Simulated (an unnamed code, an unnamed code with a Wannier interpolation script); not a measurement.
**K2NaRhF6 (Fm-3m): quasiparticle bands by Wannier interpolation**

Wanted: quasiparticle gap and band widths of K2NaRhF6 (Fm-3m) over the whole zone.

Method: LDA, Wannier functions and G0W0, plane waves, PAW, in the unnamed code.

## Step 1: Set-up

It takes space group Fm-3m (No. 225, cubic). Conventional cell: a = 8.362 Å, b = 8.362 Å, c = 8.362 Å, α = 90.00°, β = 90.00°, γ = 90.00°. Nearest to K lie 12 F at 2.96 Å. Nearest to Na lie 6 F at 2.19 Å. Nearest to Rh lie 6 F at 1.99 Å. Nearest to F lie 1 Rh at 1.99 Å and 1 Na at 2.19 Å and 4 K at 2.96 Å. Farther neighbours and most contacts between anions are not listed.

As a file:

```cif
data_structure
_symmetry_space_group_name_H-M 'Fm-3m'
_symmetry_Int_Tables_number 225
_cell_length_a 8.3620
_cell_length_b 8.3620
_cell_length_c 8.3620
_cell_angle_alpha 90.000
_cell_angle_beta 90.000
_cell_angle_gamma 90.000
_cell_volume 584.70
loop_
_atom_site_label
_atom_site_type_symbol
_atom_site_symmetry_multiplicity
_atom_site_Wyckoff_symbol
_atom_site_fract_x
_atom_site_fract_y
_atom_site_fract_z
_atom_site_occupancy
K1 K 8 c 0.25000 0.75000 0.75000 1
Na1 Na 4 b 0.50000 0.00000 0.00000 1
Rh1 Rh 4 a 0.00000 0.00000 0.00000 1
F1 F 24 e 0.23800 0.00000 0.00000 1
```

The cell and positions come from the Crystallography Open Database and are kept as given unless a step says otherwise.

## Step 2: LDA bands

The cheap functional maps the bands first; the places of the edges decide which points the dearer methods must see.

This step: DFT, LDA, plane waves, PAW; PAW set soft_1.

The input, input.yaml:

```yaml
crystal:
  lattice:
    - [0.0, 4.181, 4.181]
    - [4.181, 0.0, 4.181]
    - [4.181, 4.181, 0.0]
  atoms:
    - { symbol: K, position: [0.25, 0.25, 0.25] }
    - { symbol: K, position: [0.75, 0.75, 0.75] }
    - { symbol: Na, position: [0.5, 0.5, 0.5] }
    - { symbol: Rh, position: [0.0, 0.0, 0.0] }
    - { symbol: F, position: [0.762, 0.238, 0.238] }
    - { symbol: F, position: [0.238, 0.762, 0.238] }
    - { symbol: F, position: [0.238, 0.762, 0.762] }
    - { symbol: F, position: [0.762, 0.238, 0.762] }
    - { symbol: F, position: [0.238, 0.238, 0.762] }
    - { symbol: F, position: [0.762, 0.762, 0.238] }
kpoints:
  mp_grid: { grid: [4, 4, 4] }
  band_path:
    path:
      - [[0.0, 0.0, 0.0], [0.5, 0.0, 0.5], [0.625, 0.25, 0.625]]
      - [[0.375, 0.375, 0.75], [0.0, 0.0, 0.0], [0.5, 0.5, 0.5], [0.5, 0.25, 0.75], [0.5, 0.0, 0.5]]
    npoints: 10
hamiltonian:
  xc: lda
  pseudopotentials: { kind: paw, paw: { folder: soft_1 }, xc_functional: pbe }
scf:
  occupations: { method: fermi_dirac, width: 0.02 }
  n_extra_bands: 77
output:
  eigenvalues: true
  fatbands: true
  write_density: true
  write_potential: true
  elf: true
  volumetric_format: npy
```

On the command line:

```sh
$ dft run input.yaml --threads 4 --pin off --max-ram 18432MiB --backend cpu --events-out ev --progress --plain --runs-dir out
```

Numbers of over 12 decimals in the logs are rounded to 6 here.

The program printed:

```text
scf.n_extra_bands = 77 over 43 filled bands (N_el = 86.0): the run solves 120 bands
Engine: dft, aarch64-unknown-linux-gnu
Pseudopotentials: kind: paw
Pseudopotential: K, paw, valence charge 9, recommended cutoff 420 eV (normal), soft_1/K.paw
Pseudopotential: Na, paw, valence charge 9, recommended cutoff 420 eV (normal), soft_1/Na.paw
Pseudopotential: Rh, paw, valence charge 17, recommended cutoff 420 eV (normal), soft_1/Rh.paw
Pseudopotential: F, paw, valence charge 7, recommended cutoff 420 eV (normal), soft_1/F.paw
Functional definition: SPW92
  exchange = slater_x
  correlation = pw_c
Crystal: 10 atoms, lattice volume = 146.174 Å³
Basis set: ecut = 420 eV, 2837 PW (Γ)
Bands: 120, of which v1, the nominal top of the filled ones, is band 43 counted from 1 (42 counted from 0)
Symmetry: 48 space group operations
Space group: Fm-3m (ITA 225), of the structure as read, at distance tolerance 5.3e-5 Å
k-points: 8 of 64
Non-local potential: K, projectors of the file, l = 0: 3, l = 1: 2, l = 2: 2
Non-local potential: Na, projectors of the file, l = 0: 3, l = 1: 2, l = 2: 1
Non-local potential: Rh, projectors of the file, l = 0: 3, l = 1: 2, l = 2: 2, l = 3: 1
Non-local potential: F, projectors of the file, l = 0: 2, l = 1: 2, l = 2: 1
PAW form: soft (Blöchl's): semilocal exchange-correlation on the pseudo side does not see the compensation charge
PAW frozen core: K, regenerated for the run's functional, and the local potential with it (the file was generated under x = pbe(κ = 0.804, μ = 0.219515), c = pbe(β = 0.066725))
PAW frozen core: Na, regenerated for the run's functional, and the local potential with it (the file was generated under x = pbe(κ = 0.804, μ = 0.219515), c = pbe(β = 0.066725))
PAW frozen core: Rh, regenerated for the run's functional, and the local potential with it (the file was generated under x = pbe(κ = 0.804, μ = 0.219515), c = pbe(β = 0.066725))
PAW frozen core: F, regenerated for the run's functional, and the local potential with it (the file was generated under x = pbe(κ = 0.804, μ = 0.219515), c = pbe(β = 0.066725))
PAW one-centre angular grid: K, 110 points (default); XC on 64 Gauss nodes
PAW one-centre angular grid: Na, 110 points (default); XC on 64 Gauss nodes
PAW one-centre angular grid: Rh, 590 points (default); XC on 64 Gauss nodes
PAW one-centre angular grid: F, 110 points (default); XC on 64 Gauss nodes
Initial density: superposition of atomic densities (chi_scale 0.1, normalization cell, long waves kept (reshape's long-wave potential 0.01 eV rms))
Initial wavefunctions: pseudopotential atomic-orbital guess
Functional: x = slater, c = lda
SCF iter   1: F=—  HF=-15518.148249 eV  |F-HF|=—  |Δ(HF+E_count)|=         —  Δρ=1.74e-1  dr2=3.37e1  ethr=3.10e-3  ⟨swp⟩=6.0  Hψ=4746  notcnv=0  defer=209
preconditioner: auto → Resta (q_TF=auto, 2.497 Å⁻¹)  ε∞=1.8  [insulator: Δε(μ)=1.679 eV  Ē_g=27.429 eV  σ=0.020 eV  W_gap=1.00  n_scr=50 (ndim 8)  ℏωp=25.0 eV  f_vac=0.009  D(μ)=0.00/eV (n_scr^D=0)  ε∞_Penn≈1.8]
SCF iter   2: F=—  HF=-15509.492820 eV  |F-HF|=—  |Δ(HF+E_count)|=    8.66e0  Δρ=6.56e-2  dr2=5.69e0  ethr=3.10e-3  ⟨swp⟩=2.0  Hψ=1497  notcnv=0  defer=559
SCF iter   3: F=—  HF=-15507.591625 eV  |F-HF|=—  |Δ(HF+E_count)|=    1.90e0  Δρ=1.23e-2  dr2=2.46e-1  ethr=3.10e-3  ⟨swp⟩=2.0  Hψ=1159  notcnv=0  defer=561
SCF iter   4: F=—  HF=-15507.480074 eV  |F-HF|=—  |Δ(HF+E_count)|=   1.12e-1  Δρ=1.77e-3  dr2=2.29e-3  ethr=2.86e-4  ⟨swp⟩=2.6  Hψ=771  notcnv=0  defer=561
SCF iter   5: F=—  HF=-15507.480159 eV  |F-HF|=—  |Δ(HF+E_count)|=   8.55e-5  Δρ=4.73e-4  dr2=1.59e-4  ethr=2.66e-6  ⟨swp⟩=2.0  Hψ=780  notcnv=0  defer=561
SCF iter   6: F=—  HF=-15507.480120 eV  |F-HF|=—  |Δ(HF+E_count)|=   3.98e-5  Δρ=7.36e-5  dr2=5.85e-6  ethr=1.85e-7  ⟨swp⟩=2.0  Hψ=691  notcnv=0  defer=561
SCF iter   7: F=—  HF=-15507.480122 eV  |F-HF|=—  |Δ(HF+E_count)|=   2.38e-6  Δρ=1.24e-5  dr2=2.45e-7  ethr=6.80e-9  ⟨swp⟩=2.2  Hψ=1012  notcnv=0  defer=561
SCF iter   8: F=-15507.480122 eV  HF=-15507.480122 eV  |F-HF|=3.99e-9  |Δ(HF+E_count)|=   3.23e-8  Δρ=3.00e-6  dr2=7.68e-9  ethr=1.16e-10  ⟨swp⟩=11.5  Hψ=6572  notcnv=0
SCF 1 converged in 8 iterations: F = -15507.480122 eV  dr2 = 7.68e-9
[...]
NSCF: frozen V_eff on 62 k-points
SCF converged after 8 iterations
Free energy (F): -15507.480122 eV
Harris-Foulkes:  -15507.480122 eV  (|F-HF|=3.99e-9)
Internal energy: -15507.480122 eV  (E = F + TS)
E sigma→0 (E₀):  -15507.480122 eV
Fermi energy:    5.696471 eV
--- Per-component energies (eV) ---
  E_band       = -927.917570
  E_kinetic    = 2329.703433
  E_local      = -8923.643286  (includes V_loc(G=0)·N_el)
  E_nonlocal   = 1151.084942
  E_hartree    = 3307.194553
  E_xc         = -952.362711
  E_vxc        = -1209.612148  (∫ρ·V_xc dr)
  E_paw        = -6388.758480  (= ΣΔE_a)
  E_vpaw       = -889.843017  (= ΣTr[D̂ρ^β])
  E_aug_tail   = 0.003799  (compensation charges beyond the density's cutoff)
  E_ewald      = -6032.660255
  E_core_change = 1.957883  (= ΣΔE_core)
  E_smearing   = -0.000000  (= −TS)
  E_closure    = 0.000000  (closes the sum)
  Σ components = -15507.480122   (vs F -15507.480122, Δ=0.00e0)
--- Band table (eV; the first three rows and the last of 8) ---
  k-point 0: bands = [... 39 lower, 1.8429, 4.5688, 4.5688, 4.5688, 7.0321, 7.0321, 8.6289, 11.7306, ... 73 higher]
  k-point 1: bands = [... 39 lower, 1.7730, 4.6024, 4.6304, 4.6304, 6.9862, 6.9862, 9.3127, 12.0486, ... 73 higher]
  k-point 2: bands = [... 39 lower, 1.6650, 4.6296, 4.6848, 4.6848, 6.9449, 6.9449, 10.7211, 10.9431, ... 73 higher]
  k-point 7: bands = [... 39 lower, 1.6413, 4.6689, 4.6689, 4.7887, 6.6932, 6.9785, 11.7370, 11.7370, ... 73 higher]
```

It took 20 s on 4 threads of Arm Neoverse V1, shared host; peak memory 0.92 GiB.

This step gave:

| Item | Value |
| --- | --- |
| filled bands | 43 |
| gap | 1.783 eV |
| valence top at | X |
| conduction bottom at | X |
| least direct gap | 1.783 eV |

The gap is direct, at (0.500, 0.000, 0.500).

ELF in the ac plane of the conventional cell at fractional y = 0.000, with atoms of Na and Rh and F within 0.2 Å of it. It is the smooth field of the valence electrons, not physical close to the nuclei.

Ten even steps from '0' (0.00) to '9' (0.79), each cell a mean:
```
87359898226564169897258
45237997104551049995245
22113663000110015651122
86300110035664101100157
89720000279998400000599
79830000489789610001698
99720000279899500001599
65300110036875100100146
10003663112222115641001
53017997225454259984014
56239989437885279896156
46239879527984288796155
65128998337775269995046
21015885123232137873002
32101331013542102420012
88510000158997300000378
89830000389789610001699
79830000389899610001698
98510000158997300000379
54101331012331002320135
23215885101220037873123
77348998215663059996257
97259788326455169788248
```
Columns run along a (8.4 Å), rows up along c (8.4 Å), edges of the conventional cell, whose origin can differ from the input's. Atoms in or near the plane, at fractional coordinates: Na at (0.50, 0.00), Na at (0.00, 0.50), Rh at (0.00, 0.00), Rh at (0.50, 0.50), F at (0.24, 0.00), F at (0.74, 0.50), F at (0.76, 0.00), F at (0.26, 0.50), F at (0.00, 0.24), F at (0.50, 0.74), F at (0.50, 0.26), F at (0.00, 0.76).

Electrostatic potential energy in the ac plane of the conventional cell at fractional y = 0.000, with atoms of Na and Rh and F within 0.2 Å of it. With pseudopotentials it is smooth inside the atoms' cores, unlike the true potential.

Values in eV, 12 rows by 16 columns, each cell a mean:
```
-55 -24   0 -21 -19   5   3 -30 -40  -3   7 -11 -25  -5 -11 -49
 -9   5   9  10  10  10   9   6   5   8  10  10  10  10   7  -5
-37  -3  10  10  10  10   8 -20 -27   2  10  10  10  10   6 -29
-16   5  10  10  10  10   7 -23 -31   0  10  10  10  10   9 -11
  2   7   9   9   7   9   5 -10 -15   1   8   8   8  10   8   4
-54  -8   6 -19 -35 -11 -16 -57 -62 -32  -4 -31 -28   3   2 -43
-40  -3   7 -11 -25  -5 -11 -49 -55 -24   0 -21 -19   5   3 -30
  5   8  10  10  10  10   7  -5  -9   5   9  10  10  10   9   6
-27   2  10  10  10  10   6 -29 -37  -3  10  10  10  10   8 -20
-31   0  10  10  10  10   9 -11 -16   5  10  10  10  10   7 -23
-15   1   8   8   8  10   8   4   2   7   9   9   7   9   5 -10
-62 -32  -4 -31 -28   3   2 -43 -54  -8   6 -19 -35 -11 -16 -57
```
Columns run along a (8.4 Å; values clipped at the 3rd and 97th percentile), rows up along c (8.4 Å), edges of the conventional cell, whose origin can differ from the input's. Atoms in or near the plane, at fractional coordinates: Na at (0.50, 0.00), Na at (0.00, 0.50), Rh at (0.00, 0.00), Rh at (0.50, 0.50), F at (0.24, 0.00), F at (0.74, 0.50), F at (0.76, 0.00), F at (0.26, 0.50), F at (0.00, 0.24), F at (0.50, 0.74), F at (0.50, 0.26), F at (0.00, 0.76).

## Step 3: Wannier functions (F:2p Rh:4d) on 8×8×8

Localised functions give a small Hamiltonian that interpolates between mesh points at no cost.

This step: maximally localised Wannier functions, LDA, plane waves, PAW; PAW set soft_1.

input.yaml, the sections that differ from step 2:

```yaml
kpoints:
  mp_grid: { grid: [4, 4, 4] }
scf:
  occupations: { method: fixed }
  n_extra_bands: 77
output:
  wannier:
    kmesh: [8, 8, 8]
    projections: [{ species: F, l: p, shell: 2 }, { species: Rh, l: d, shell: 4 }]
    minimise: true
    write_hr: true
    seedname: w
    conv_tol: 1.0e-06
    max_iter: 20000
    stability_check: false
    disentanglement:
      window: [-1.83, 10.07]
      frozen_window: [-1.83, 7.07]
      conv_tol: 1.0e-08
# crystal, hamiltonian: as in step 2
```

The program printed:

```text
[...]
Crystal: 10 atoms, lattice volume = 146.174 Å³
Basis set: ecut = 420 eV, 2837 PW (Γ)
Bands: 120, of which v1, the nominal top of the filled ones, is band 43 counted from 1 (42 counted from 0)
Symmetry: 48 space group operations
[...]
k-points: 8 of 64
[...]
SCF iter   1: F=—  HF=-15518.148507 eV  |F-HF|=—  |Δ(HF+E_count)|=         —  Δρ=1.74e-1  dr2=3.38e1  ethr=3.10e-3  ⟨swp⟩=5.1  Hψ=3325  notcnv=0  defer=574
[...]
SCF iter   9: F=-15507.480122 eV  HF=-15507.480122 eV  |F-HF|=1.46e-8  |Δ(HF+E_count)|=   1.37e-7  Δρ=4.43e-6  dr2=2.05e-8  ethr=1.16e-10  ⟨swp⟩=13.1  Hψ=7183  notcnv=0
SCF 1 converged in 9 iterations: F = -15507.480122 eV  dr2 = 2.05e-8
[...]
NSCF: frozen V_eff on 32 k-points
the Wannier pass solved 32 of the 512 points of its mesh, and has the states at the others by symmetry: states obtained by the crystal's operations at points that were solved too leave a residual of 5.77e-13 eV (read by the count's bands and the next), within 5.56e-6 eV
SCF converged after 9 iterations
Free energy (F): -15507.480122 eV
[...]
Internal energy: -15507.480122 eV  (E = F + TS)
E sigma→0 (E₀):  -15507.480122 eV
Fermi energy:    4.788714 eV
[...]
--- Band table (eV; the first three rows and the last of 8) ---
  k-point 0: bands = [... 39 lower, 1.8429, 4.5688, 4.5688, 4.5688, 7.0322, 7.0322, 8.6289, 11.7306, ... 73 higher]
  k-point 1: bands = [... 39 lower, 1.7730, 4.6024, 4.6304, 4.6304, 6.9862, 6.9862, 9.3127, 12.0486, ... 73 higher]
  k-point 2: bands = [... 39 lower, 1.6650, 4.6296, 4.6849, 4.6849, 6.9449, 6.9449, 10.7211, 10.9431, ... 73 higher]
  k-point 7: bands = [... 39 lower, 1.6413, 4.6689, 4.6689, 4.7887, 6.6932, 6.9785, 11.7370, 11.7370, ... 73 higher]
Wannier search: line search 1 of at most 20000: gauge-dependent spread (as the search counts it) 0.1784049 Å², largest recent change 5.6e-2 Å² against conv_tol 1.0e-6 Å², 0 stops escaped
```

Run time: 54 s. Hardware: 4 threads; peak memory 3.7 GiB; 3 min of CPU time.

This step gave:

```
gauge-invariant spread     : 15.18 Å²
diagonal spread            : 8.59e-6 Å²
off-diagonal spread        : 0.1281 Å²
total spread               : 15.30 Å²
least projectability       : 0.8500
localisation steps         : 34
disentanglement steps      : 3
r.m.s. interpolation error : 5.32e-5 eV
r.m.s. error near the gap  : 4.14e-5 eV
```

Near the gap the model misses directly solved bands by 0.0 meV r.m.s. and by 0 meV at most in the window tested. This tests the starting bands, not the corrections carried with them.

Wannier functions, by row:

| function | x (Å) | y (Å) | z (Å) | spread (Å²) | nearest atom | distance (Å) |
| --- | --- | --- | --- | --- | --- | --- |
| 1 | 1.986 | 4.181 | 4.181 | 0.644 | F5 | 0.005 |
| 2 | 2.013 | 4.181 | 4.181 | 0.604 | F5 | 0.022 |
| 3 | 1.986 | 4.181 | 4.181 | 0.644 | F5 | 0.005 |
| 4 | 4.181 | 1.986 | 4.181 | 0.644 | F6 | 0.005 |
| 5 | 4.181 | 1.986 | 4.181 | 0.644 | F6 | 0.005 |
| 6 | 4.181 | 2.013 | 4.181 | 0.604 | F6 | 0.022 |
| 7 | 6.376 | 4.181 | 4.181 | 0.644 | F7 | 0.005 |
| 8 | 6.349 | 4.181 | 4.181 | 0.604 | F7 | 0.022 |
| 9 | 6.376 | 4.181 | 4.181 | 0.644 | F7 | 0.005 |
| 10 | 4.181 | 6.376 | 4.181 | 0.644 | F8 | 0.005 |
| 11 | 4.181 | 6.376 | 4.181 | 0.644 | F8 | 0.005 |
| 12 | 4.181 | 6.349 | 4.181 | 0.604 | F8 | 0.022 |
| 13 | 4.181 | 4.181 | 2.013 | 0.604 | F9 | 0.022 |
| 14 | 4.181 | 4.181 | 1.986 | 0.644 | F9 | 0.005 |
| 15 | 4.181 | 4.181 | 1.986 | 0.644 | F9 | 0.005 |
| 16 | 4.181 | 4.181 | 6.349 | 0.604 | F10 | 0.022 |
| 17 | 4.181 | 4.181 | 6.376 | 0.644 | F10 | 0.005 |
| 18 | 4.181 | 4.181 | 6.376 | 0.644 | F10 | 0.005 |
| 19 | 0 | 0 | 0 | 0.785 | Rh4 | 0 |
| 20 | 0 | 0 | 0 | 0.795 | Rh4 | 0 |
| 21 | 0 | 0 | 0 | 0.795 | Rh4 | 0 |
| 22 | 0 | 0 | 0 | 0.785 | Rh4 | 0 |
| 23 | 0 | 0 | 0 | 0.795 | Rh4 | 0 |

Frozen up to 2.28 eV; above it the model need not follow the bands. The electronic bands at the labelled points (eV, zero at the valence-band top):

| point | band 40 | band 41 | band 42 | band 43 | band 44 | band 45 |
| --- | --- | --- | --- | --- | --- | --- |
| Γ | -2.95 | -0.22 | -0.22 | -0.22 | 2.24 | 2.24 |
| halfway | -2.95 | -0.23 | -0.11 | -0.11 | 2.05 | 2.25 |
| X | -2.96 | -0.24 | 0.00 | 0.00 | 1.78 | 2.25 |
| halfway | -2.98 | -0.23 | -0.01 | -0.01 | 1.81 | 2.24 |
| U | -3.05 | -0.18 | -0.04 | -0.03 | 1.90 | 2.21 |
| jump to K | -3.05 | -0.18 | -0.04 | -0.03 | 1.90 | 2.21 |
| halfway | -3.04 | -0.17 | -0.14 | -0.13 | 2.16 | 2.17 |
| Γ | -2.95 | -0.22 | -0.22 | -0.22 | 2.24 | 2.24 |
| halfway | -3.02 | -0.19 | -0.16 | -0.16 | 2.20 | 2.20 |
| L | -3.12 | -0.16 | -0.10 | -0.10 | 2.16 | 2.16 |
| halfway | -3.14 | -0.13 | -0.11 | -0.05 | 2.03 | 2.17 |
| W | -3.15 | -0.12 | -0.12 | 0.00 | 1.90 | 2.19 |
| halfway | -3.01 | -0.21 | -0.03 | 0.00 | 1.84 | 2.23 |
| X | -2.96 | -0.24 | 0.00 | 0.00 | 1.78 | 2.25 |

The same for Kohn-Sham, solved directly:

| point | band 40 | band 41 | band 42 | band 43 | band 44 | band 45 |
| --- | --- | --- | --- | --- | --- | --- |
| Γ | -2.95 | -0.22 | -0.22 | -0.22 | 2.24 | 2.24 |
| X | -2.96 | -0.24 | 0.00 | 0.00 | 1.78 | 2.25 |
| U | -3.05 | -0.18 | -0.04 | -0.03 | 1.90 | 2.21 |
| K | -3.05 | -0.18 | -0.04 | -0.03 | 1.90 | 2.21 |
| Γ | -2.95 | -0.22 | -0.22 | -0.22 | 2.24 | 2.24 |
| L | -3.12 | -0.16 | -0.10 | -0.10 | 2.16 | 2.16 |
| W | -3.15 | -0.12 | -0.12 | 0.00 | 1.90 | 2.19 |
| X | -2.96 | -0.24 | 0.00 | 0.00 | 1.78 | 2.25 |

(Part 1 of 2 ends here.)

[Paths, hosts, dates, memory and timing lines, banners, echoed tables and standing remarks are left out of the program output.]

[Logs are printed without paths, hosts, clocks, repeated set-up lines and the standing remarks that a program may print on its own settings, such as how far it seeks lower states.]

[Runs of the session that timed out or met a known fault of the program may be left out.]

[Hosts, paths, dates, database ids (printed as entryN), source tags and the programs' standing remarks are cut or masked in the printed files.]
